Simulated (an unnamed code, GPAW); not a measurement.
**Cutoff, mesh and smearing for 1T-SbSeBr monolayer**

Wanted: a convergence study on the slab 1T-SbSeBr monolayer. Where a layer proves gapped, the work function hangs on where the smearing puts the Fermi level, and the band edges take its place.

Program: GPAW 26.7.0 and the unnamed code. Level of theory: unnamed-code plane waves; layer without images along its normal, relaxation of atoms and in-plane cell, in the first sound run; inputs show where later runs differ. Results are calculated unless marked as measured.

## (1) Starting point

The cell holds 3 atoms: 1 Br, 1 Sb and 1 Se. Its edges and angles: a = 4.120 Å, b = 4.120 Å, c = 18.907 Å, α = 90.0°, β = 90.0°, γ = 120.0°. Vacuum lies along c.

## (2) Relaxing the atoms

The atoms are relaxed first, since the surface dipole, and with it the work function, follows the positions of the outer layers.

input.yaml reads:

```yaml
crystal:
  lattice:
    - [4.12, 0.0, 0.0]
    - [-2.06, 3.5680246636, 0.0]
    - [0.0, 0.0, 18.9069006322]
  atoms:
    - { symbol: Br, position: [0.6666666667, 0.3333333333, 0.4231259346] }
    - { symbol: Sb, position: [0.0, 0.0, 0.5031686335] }
    - { symbol: Se, position: [0.3333333333, 0.6666666667, 0.5768740654] }
  periodic: [true, true, false]
kpoints:
  mp_grid: { grid: [9, 9, 1] }
hamiltonian:
  xc: pbe
scf:
  occupations: { method: fermi_dirac, width: 0.05 }
relax:
  f_tol: 0.01
  max_steps: 90
  cell: {}
```

Started as:

```bash
dft run input.yaml --threads 4 --pin off --max-ram 8192MiB --backend cpu --events-out ev --progress --plain --runs-dir out
```

Numbers of over 12 decimals in the logs are rounded to 6 here.

Log:

```text
Warning: crystal.periodic: the lattice vector that does not repeat stood 0.000° off the slab's normal, 18.907 Å along it as the deck builds it. The run solves the slab on a vector along the normal, 29.614 Å long, with every atom where it was (on the deck's vector they left 16.00 Å outside them, and the widest stretch free of ions among them is 1.51 Å). A fractional position that the run reports is one of the run's ce [...]
crystal.periodic: the lattice vector that does not repeat stood 0.000° off the slab's normal, 18.907 Å along it as the deck builds it. The run solves the slab on a vector along the normal, 29.614 Å long, with every atom where it was (on the deck's vector they left 16.00 Å outside them, and the widest stretch free of ions among them is 1.51 Å). A fractional position that the run reports is one of the run's cell, which [...]
Engine: dft, x86_64-unknown-linux-gnu
Pseudopotentials: kind: paw
Pseudopotential: Br, paw, valence charge 7, recommended cutoff 420 eV (normal), Br.paw
Pseudopotential: Sb, paw, valence charge 15, recommended cutoff 420 eV (normal), Sb.paw
Pseudopotential: Se, paw, valence charge 16, recommended cutoff 420 eV (normal), Se.paw
Functional definition: PBE
  parameter kappa = 0.804
  parameter beta = 0.066725
  exchange = pbe_x(kappa = kappa, mu = beta*pi^2/3)
  correlation = pbe_c(beta = beta)
Crystal: 3 atoms, lattice volume = 435.331 Å³
Basis set: ecut = 420 eV, 8391 PW (Γ), exchange–correlation on 60×60×400 points (8 copies of the dense FFT grid, shifted against one another)
Bands: 23, of which v1, the nominal top of the filled ones, is band 19 counted from 1 (18 counted from 0)
Symmetry: 6 space group operations
Space group: P3m1 (ITA 156), of the structure as read, at distance tolerance 7.6e-5 Å
k-points: 12 of 81 (time reversal used)
Non-local potential: Br, projectors of the file, l = 0: 2, l = 1: 2, l = 2: 2
Non-local potential: Sb, projectors of the file, l = 0: 2, l = 1: 2, l = 2: 2, l = 3: 2
Non-local potential: Se, projectors of the file, l = 0: 2, l = 1: 2, l = 2: 3, l = 3: 1
PAW form: soft (Blöchl's): semilocal exchange-correlation on the pseudo side does not see the compensation charge
PAW one-centre angular grid: Br, 110 points (default); XC on 64 Gauss nodes
PAW one-centre angular grid: Sb, 590 points (default); XC on 64 Gauss nodes
PAW one-centre angular grid: Se, 590 points (default); XC on 64 Gauss nodes
Initial density: superposition of atomic densities (neutral atoms: chi_scale 0, normalization atom), corrected by the library's trained network
Initial wavefunctions: pseudopotential atomic-orbital guess
Functional: x = pbe(κ = 0.804, μ = 0.219515), c = pbe(β = 0.066725)
SCF iter   1: F=—  HF=-14737.681466 eV  |F-HF|=—  |Δ(HF+E_count)|=         —  Δρ=7.28e-4  dr2=4.51e-3  ethr=1.77e-3  ⟨swp⟩=14.7  Hψ=2040  notcnv=0
preconditioner: auto → Resta (q_TF=auto, 1.817 Å⁻¹)  ε∞=1.6  [insulator: Δε(μ)=0.602 eV  Ē_g=9.571 eV  σ=0.050 eV  W_gap=0.99  n_scr=46 (ndim 8)  ℏωp=7.6 eV  f_vac=0.778  D(μ)=0.00/eV (n_scr^D=0)  ε∞_Penn≈1.6  vacuum switching on, ρ_ref=6.6e-3 e/Å³]
SCF iter   2: F=—  HF=-14737.681534 eV  |F-HF|=—  |Δ(HF+E_count)|=   6.83e-5  Δρ=4.31e-4  dr2=1.80e-3  ethr=1.19e-5  ⟨swp⟩=4.2  Hψ=830  notcnv=0
SCF iter   3: F=—  HF=-14737.682585 eV  |F-HF|=—  |Δ(HF+E_count)|=   1.05e-3  Δρ=4.12e-4  dr2=7.11e-3  ethr=4.75e-6  ⟨swp⟩=3.3  Hψ=534  notcnv=0  recentre
SCF iter   4: F=—  HF=-14737.682044 eV  |F-HF|=—  |Δ(HF+E_count)|=   5.41e-4  Δρ=1.35e-4  dr2=1.76e-4  ethr=4.75e-6  ⟨swp⟩=2.6  Hψ=363  notcnv=0
SCF iter   5: F=—  HF=-14737.682145 eV  |F-HF|=—  |Δ(HF+E_count)|=   1.01e-4  Δρ=4.27e-5  dr2=6.19e-6  ethr=4.62e-7  ⟨swp⟩=2.7  Hψ=429  notcnv=0
SCF iter   6: F=—  HF=-14737.682157 eV  |F-HF|=—  |Δ(HF+E_count)|=   1.12e-5  Δρ=1.53e-5  dr2=9.08e-7  ethr=1.63e-8  ⟨swp⟩=3.2  Hψ=507  notcnv=0
SCF iter   7: F=-14737.682158 eV  HF=-14737.682158 eV  |F-HF|=7.10e-8  |Δ(HF+E_count)|=   1.17e-6  Δρ=2.30e-6  dr2=4.47e-8  ethr=2.63e-10  ⟨swp⟩=5.2  Hψ=1536  notcnv=0
SCF 1 converged in 7 iterations: F = -14737.682158 eV  dr2 = 4.47e-8
  greatest PAW one-centre occupation: 1.000 electrons in one spin orbital (limit 2), on the Se atom at site 2 (counted from 0), in its partial waves of l = 2
relax step   1: F+E_penalty+E_count = -14737.68215784 eV  Δ(F+E_penalty+E_count) = +0.000e0 eV  max|allowed force component| = 1.767e0 eV/Å  Δτ_max = 0.0000 Å  P = +3.227 N/m  Ω = 435.331 Å³  fix = [c, alpha, beta]  reactions: c +0.000 N/m  (7 SCF iters, dr2 threshold 1.00e-7 eV, accepted)
Crystal: 3 atoms, lattice volume = 439.231 Å³
Basis set: ecut = 420 eV, 8451 PW (Γ), exchange–correlation on 60×60×400 points (8 copies of the dense FFT grid, shifted against one another)
Initial density: handed on by an earlier stage of this run
Initial wavefunctions: those handed on with the density
iter 1 solved again at ethr=6.33e-4 eV; its pass at ethr=3.10e-3 eV (dr2=2.41e-1 eV) is discarded
SCF iter   1: F=—  HF=-14738.046082 eV  |F-HF|=—  |Δ(HF+E_count)|=         —  Δρ=2.76e-3  dr2=2.68e-1  ethr=6.33e-4  ⟨swp⟩=2.0  Hψ=1873  notcnv=0
eigensolver tolerance schedule calibrated: the retry pair's looser diagonalisation under-reported the residual by θ = 0.10 (0.15/decade); ethr = c·dr2/N_el runs at the constant in force after the calibration composes with the one it found (an armed cap, an earlier calibration), c = 4.6e-2
preconditioner: auto → Resta (q_TF=auto, 1.814 Å⁻¹)  ε∞=1.7  [insulator: Δε(μ)=0.982 eV  Ē_g=9.160 eV  σ=0.050 eV  W_gap=1.00  n_scr=46 (ndim 8)  ℏωp=7.5 eV  f_vac=0.767  D(μ)=0.00/eV (n_scr^D=0)  ε∞_Penn≈1.7  vacuum switching on, ρ_ref=6.1e-3 e/Å³]
SCF iter   2: F=—  HF=-14738.135863 eV  |F-HF|=—  |Δ(HF+E_count)|=   8.98e-2  Δρ=5.63e-3  dr2=1.38e0  ethr=3.22e-4  ⟨swp⟩=5.7  Hψ=845  notcnv=0  recentre
SCF iter   3: F=—  HF=-14738.017414 eV  |F-HF|=—  |Δ(HF+E_count)|=   1.18e-1  Δρ=1.38e-3  dr2=3.28e-2  ethr=3.22e-4  ⟨swp⟩=5.3  Hψ=656  notcnv=0
SCF iter   4: F=—  HF=-14738.013588 eV  |F-HF|=—  |Δ(HF+E_count)|=   3.83e-3  Δρ=4.19e-4  dr2=6.73e-4  ethr=3.95e-5  ⟨swp⟩=2.9  Hψ=486  notcnv=0
SCF iter   5: F=—  HF=-14738.013624 eV  |F-HF|=—  |Δ(HF+E_count)|=   3.63e-5  Δρ=1.16e-4  dr2=6.32e-5  ethr=8.10e-7  ⟨swp⟩=3.1  Hψ=555  notcnv=0
SCF iter   6: F=—  HF=-14738.013626 eV  |F-HF|=—  |Δ(HF+E_count)|=   1.70e-6  Δρ=4.62e-5  dr2=6.98e-6  ethr=7.60e-8  ⟨swp⟩=2.9  Hψ=521  notcnv=0
SCF iter   7: F=—  HF=-14738.013629 eV  |F-HF|=—  |Δ(HF+E_count)|=   3.69e-6  Δρ=9.96e-6  dr2=8.05e-7  ethr=8.40e-9  ⟨swp⟩=3.4  Hψ=546  notcnv=0
SCF iter   8: F=-14738.013629 eV  HF=-14738.013629 eV  |F-HF|=1.54e-8  |Δ(HF+E_count)|=   1.24e-8  Δρ=2.50e-6  dr2=3.80e-8  ethr=3.61e-10  ⟨swp⟩=6.5  Hψ=1148  notcnv=0
SCF 2 converged in 8 iterations: F = -14738.013629 eV  dr2 = 3.80e-8
relax step   2: F+E_penalty+E_count = -14738.01362940 eV  Δ(F+E_penalty+E_count) = -3.315e-1 eV  max|allowed force component| = 4.197e-1 eV/Å  Δτ_max = 0.1949 Å  P = +0.106 N/m  Ω = 439.231 Å³  energy of the carried Pulay correction = -1.004e-4 eV  fix = [c, alpha, beta]  reactions: c +0.000 N/m  (8 SCF iters, dr2 threshold 3.00e-7 eV, accepted)
Crystal: 3 atoms, lattice volume = 437.006 Å³
Basis set: ecut = 420 eV, 8403 PW (Γ), exchange–correlation on 60×60×400 points (8 copies of the dense FFT grid, shifted against one another)
iter 1 solved again at ethr=2.70e-4 eV; its pass at ethr=3.10e-3 eV (dr2=1.03e-1 eV) is discarded
SCF iter   1: F=—  HF=-14738.042884 eV  |F-HF|=—  |Δ(HF+E_count)|=         —  Δρ=1.74e-3  dr2=1.08e-1  ethr=2.70e-4  ⟨swp⟩=2.0  Hψ=1793  notcnv=0
preconditioner: auto → Resta (q_TF=auto, 1.816 Å⁻¹)  ε∞=1.7  [insulator: Δε(μ)=1.194 eV  Ē_g=8.894 eV  σ=0.050 eV  W_gap=1.00  n_scr=46 (ndim 8)  ℏωp=7.5 eV  f_vac=0.761  D(μ)=0.00/eV (n_scr^D=0)  ε∞_Penn≈1.7  vacuum switching on, ρ_ref=5.7e-3 e/Å³]
SCF iter   2: F=—  HF=-14738.079941 eV  |F-HF|=—  |Δ(HF+E_count)|=   3.71e-2  Δρ=3.60e-3  dr2=5.89e-1  ethr=2.70e-4  ⟨swp⟩=4.1  Hψ=468  notcnv=0  recentre
SCF iter   3: F=—  HF=-14738.032595 eV  |F-HF|=—  |Δ(HF+E_count)|=   4.73e-2  Δρ=9.04e-4  dr2=1.66e-2  ethr=2.70e-4  ⟨swp⟩=4.1  Hψ=536  notcnv=0
SCF iter   4: F=—  HF=-14738.030292 eV  |F-HF|=—  |Δ(HF+E_count)|=   2.30e-3  Δρ=3.14e-4  dr2=5.41e-4  ethr=4.37e-5  ⟨swp⟩=2.5  Hψ=425  notcnv=0
SCF iter   5: F=—  HF=-14738.030260 eV  |F-HF|=—  |Δ(HF+E_count)|=   3.26e-5  Δρ=7.73e-5  dr2=4.47e-5  ethr=1.42e-6  ⟨swp⟩=3.0  Hψ=446  notcnv=0
SCF iter   6: F=—  HF=-14738.030233 eV  |F-HF|=—  |Δ(HF+E_count)|=   2.63e-5  Δρ=3.27e-5  dr2=3.24e-6  ethr=1.18e-7  ⟨swp⟩=2.7  Hψ=426  notcnv=0
SCF iter   7: F=-14738.030236 eV  HF=-14738.030235 eV  |F-HF|=1.02e-7  |Δ(HF+E_count)|=   2.16e-6  Δρ=6.29e-6  dr2=1.86e-7  ethr=7.89e-10  ⟨swp⟩=5.3  Hψ=1450  notcnv=0
SCF 3 converged in 7 iterations: F = -14738.030236 eV  dr2 = 1.86e-7
relax step   3: F+E_penalty+E_count = -14738.03023558 eV  Δ(F+E_penalty+E_count) = -1.661e-2 eV  max|allowed force component| = 2.143e-1 eV/Å  Δτ_max = 0.1196 Å  P = -0.945 N/m  Ω = 437.006 Å³  energy of the carried Pulay correction = -4.321e-5 eV  fix = [c, alpha, beta]  reactions: c -0.000 N/m  (7 SCF iters, dr2 threshold 3.00e-7 eV, accepted)
[...]
relax step   4: F+E_penalty+E_count = -14738.04229982 eV  Δ(F+E_penalty+E_count) = -1.206e-2 eV  max|allowed force component| = 4.275e-2 eV/Å  Δτ_max = 0.0306 Å  P = -0.360 N/m  Ω = 432.704 Å³  energy of the carried Pulay correction = +6.810e-5 eV  fix = [c, alpha, beta]  reactions: c -0.000 N/m  (7 SCF iters, dr2 threshold 3.00e-7 eV, accepted)
[...]
relax step   5: F+E_penalty+E_count = -14738.04427804 eV  Δ(F+E_penalty+E_count) = -1.978e-3 eV  max|allowed force component| = 2.472e-2 eV/Å  Δτ_max = 0.0030 Å  P = -0.080 N/m  Ω = 428.612 Å³  energy of the carried Pulay correction = +1.750e-4 eV  fix = [c, alpha, beta]  reactions: c -0.000 N/m  (6 SCF iters, dr2 threshold 1.94e-7 eV, accepted)
[...]
relax step   6: F+E_penalty+E_count = -14738.04463776 eV  Δ(F+E_penalty+E_count) = -3.597e-4 eV  max|allowed force component| = 3.223e-3 eV/Å  Δτ_max = 0.0076 Å  P = -0.006 N/m  Ω = 426.714 Å³  energy of the carried Pulay correction = +2.249e-4 eV  fix = [c, alpha, beta]  reactions: c -0.000 N/m  (6 SCF iters, dr2 threshold 3.82e-8 eV, accepted)
Initial wavefunctions: pseudopotential atomic-orbital guess (no wavefunctions were taken with the density)
iter 1 solved again at ethr=9.70e-7 eV; its pass at ethr=3.10e-3 eV (dr2=3.69e-4 eV) is discarded
SCF iter   1: F=—  HF=-14738.044466 eV  |F-HF|=—  |Δ(HF+E_count)|=         —  Δρ=6.93e-6  dr2=4.59e-8  ethr=9.70e-7  ⟨swp⟩=5.8  Hψ=3061  notcnv=0
eigensolver tolerance schedule: the retry pair's looser diagonalisation over-reported the residual by 8039.04 of it (diagonalisation noise at an unbounded share of the residual, at the tolerance the schedule requests for it); recorded, not acted on — ethr = c·dr2/N_el stays at c = 1.0e-1
preconditioner: auto → Resta (q_TF=auto, 1.823 Å⁻¹)  ε∞=1.7  [insulator: Δε(μ)=1.196 eV  Ē_g=8.987 eV  σ=0.050 eV  W_gap=1.00  n_scr=34 (ndim 8)  ℏωp=7.6 eV  f_vac=0.762  D(μ)=0.00/eV (n_scr^D=0)  ε∞_Penn≈1.7  vacuum switching on, ρ_ref=5.9e-3 e/Å³]
SCF iter   2: F=—  HF=-14738.044432 eV  |F-HF|=—  |Δ(HF+E_count)|=   3.41e-5  Δρ=3.65e-6  dr2=4.60e-8  ethr=1.21e-10  ⟨swp⟩=5.7  Hψ=963  notcnv=0
SCF iter   3: F=—  HF=-14738.044432 eV  |F-HF|=—  |Δ(HF+E_count)|=   3.31e-8  Δρ=2.76e-6  dr2=2.01e-7  ethr=1.21e-10  ⟨swp⟩=2.3  Hψ=396  notcnv=0  recentre
SCF iter   4: F=—  HF=-14738.044432 eV  |F-HF|=—  |Δ(HF+E_count)|=   1.21e-8  Δρ=1.17e-6  dr2=4.22e-9  ethr=1.21e-10  ⟨swp⟩=2.1  Hψ=325  notcnv=0
SCF iter   5: F=—  HF=-14738.044432 eV  |F-HF|=—  |Δ(HF+E_count)|=   3.45e-9  Δρ=4.16e-7  dr2=2.34e-10  ethr=1.11e-11  ⟨swp⟩=2.8  Hψ=399  notcnv=0
SCF iter   6: F=-14738.044432 eV  HF=-14738.044432 eV  |F-HF|=1.36e-10  |Δ(HF+E_count)|=  7.95e-10  Δρ=8.16e-8  dr2=1.60e-11  ethr=1.00e-12  ⟨swp⟩=7.2  Hψ=1892  notcnv=0
SCF 7 converged in 6 iterations: F = -14738.044432 eV  dr2 = 1.60e-11
relax step   7: F+E_penalty+E_count = -14738.04443156 eV  Δ(F+E_penalty+E_count) = +2.062e-4 eV  max|allowed force component| = 3.265e-3 eV/Å  Δτ_max = 0.0000 Å  P = -0.007 N/m  Ω = 426.714 Å³  fix = [c, alpha, beta]  reactions: c -0.000 N/m  stress off target by 6.88e-3 N/m on what of the cell is left free  SCF on the basis re-selected at this cell (its energy is not comparable with the rows above)  (6 SCF iters)
basis re-selected at this cell: Δ(F+E_penalty+E_count) = +2.062e-4 eV, ΔP = -0.000 N/m vs the last step (what re-selecting the basis moved, of the pressure what is left beyond the Pulay correction that the steps carried, after the strain that the cell walked since its last selection, with what the two solves' SCF thresholds leave and, on support functions, any second-order correction that the steps lacked; it is no m [...]
SCF converged after 6 iterations
Free energy (F): -14738.044432 eV
Harris-Foulkes:  -14738.044432 eV  (|F-HF|=1.36e-10)
Internal energy: -14738.044431 eV  (E = F + TS)
E sigma→0 (E₀):  -14738.044431 eV
Entropy (-TS):   -0.000001 eV (-0.000 meV/atom)
Fermi energy:    -5.355154 eV
--- Per-component energies (eV) ---
  E_band       = -1083.435765
  E_kinetic    = 455.351859
  E_local      = -57751.935898  (includes V_loc(G=0)·N_el)
  E_nonlocal   = -164.803757
  E_hartree    = 28478.337605
  E_xc         = -505.666171
  E_vxc        = -295.798202  (∫ρ·V_xc dr)
  E_paw        = -8731.001029  (= ΣΔE_a)
  E_vpaw       = -282.924263  (= ΣTr[D̂ρ^β])
  E_aug_tail   = -0.000600  (compensation charges beyond the density's cutoff)
  E_ewald      = 23481.673561
  E_smearing   = -0.000001  (= −TS)
  E_closure    = -0.000000  (closes the sum)
  Σ components = -14738.044432   (vs F -14738.044432, Δ=0.00e0)
--- Forces (eV/Å), atoms counted from 1 ---
  atom   1  Br     0.00000000     0.00000000    -0.00207759
  atom   2  Sb     0.00000000     0.00000000    -0.00118759
  atom   3  Se     0.00000000    -0.00000000     0.00326496
  max |Σ_I F_I| component: 2.14e-7 eV/Å
--- 2D stress c σ (N/m, compression-positive) ---
       -0.006885       0.000000      -0.000000
        0.000000      -0.006885       0.000000
       -0.000000       0.000000      -0.000000
  P = ½ c Tr σ = -0.0069 N/m
--- Relaxed structure (6 steps of the walk, 6 accepted, 1 SCFs on fresh bases) ---
  F+E_penalty+E_count = -14738.04443156 eV   max|allowed force component| = 3.265e-3 eV/Å   (the final SCF, on the basis selected at the relaxed cell)
  cell:  # Å, volume = 426.7138 Å³
    - [4.079021, 0.0, 0]
    - [-2.039510, 3.532536, 0]
    - [0, 0, 29.613801]
  atoms:
    - { symbol: Br, position: [0.666667, 0.333333, 0.260200] }
    - { symbol: Sb, position: [2.4417626424267285e-18, 0, 0.323897] }
    - { symbol: Se, position: [0.333333, 0.666667, 0.375599] }
```

Run time: 18 s. Hardware: 4 threads of AMD EPYC 9R14 (Zen 4), shared host; peak memory 0.87 GiB; 45 s of CPU time.

Relaxation path:

```
step  energy less that of the first step (eV)  largest force component (eV/Å)  volume (Å³)
   1                                   0.0000                          1.7668       435.33
   2                                  -0.3315                          0.4197       439.23
   3                                  -0.3481                          0.2143       437.01
   4                                  -0.3601                          0.0428       432.70
   5                                  -0.3621                          0.0247       428.61
   6                                  -0.3625                          0.0032       426.71
  7*                                  -0.3623                          0.0033       426.71
```

Relaxation steps marked * repeat the geometry before them on a plane-wave basis chosen anew for their cell, so energy and pressure can jump there.

The run keeps the 6 symmetry operations that it works with, so distortions that break them were not tested.

```
cell as run  before  after  change
      a (Å)   4.120  4.079  -1.0 %
      b (Å)   4.120  4.079  -1.0 %
```

The atoms that moved most (Å, along periodic axes as changes of fractional coordinates times the final cell, across vacuum about the mean position):

```
atom     dx     dy      dz  length
 Br1  0.000  0.000  -0.294   0.294
 Se3  0.000  0.000   0.216   0.216
 Sb2  0.000  0.000   0.078   0.078
```

Final coordinates:

```xyz
3
Lattice="4.0790 0.0000 0.0000 -2.0395 3.5325 0.0000 0.0000 0.0000 29.6138" Properties=species:S:1:pos:R:3
Br    2.0395    1.1775    7.7055
Sb    0.0000    0.0000    9.5918
Se    0.0000    2.3550   11.1229
```

This step gave:

* free energy: -14738.0444 eV
* gap by band count: 1.196 eV
* symmetry operations: 6

The relaxation lowered the energy of the cell by 0.362 eV.

(Part 1 of 3 ends here.)

[Logs are printed without paths, hosts, clocks, repeated set-up lines and the standing remarks that a program may print on its own settings, such as how far it seeks lower states.]

[Hosts, paths, dates, database ids (printed as entryN), source tags and the programs' standing remarks are cut or masked in the printed files.]
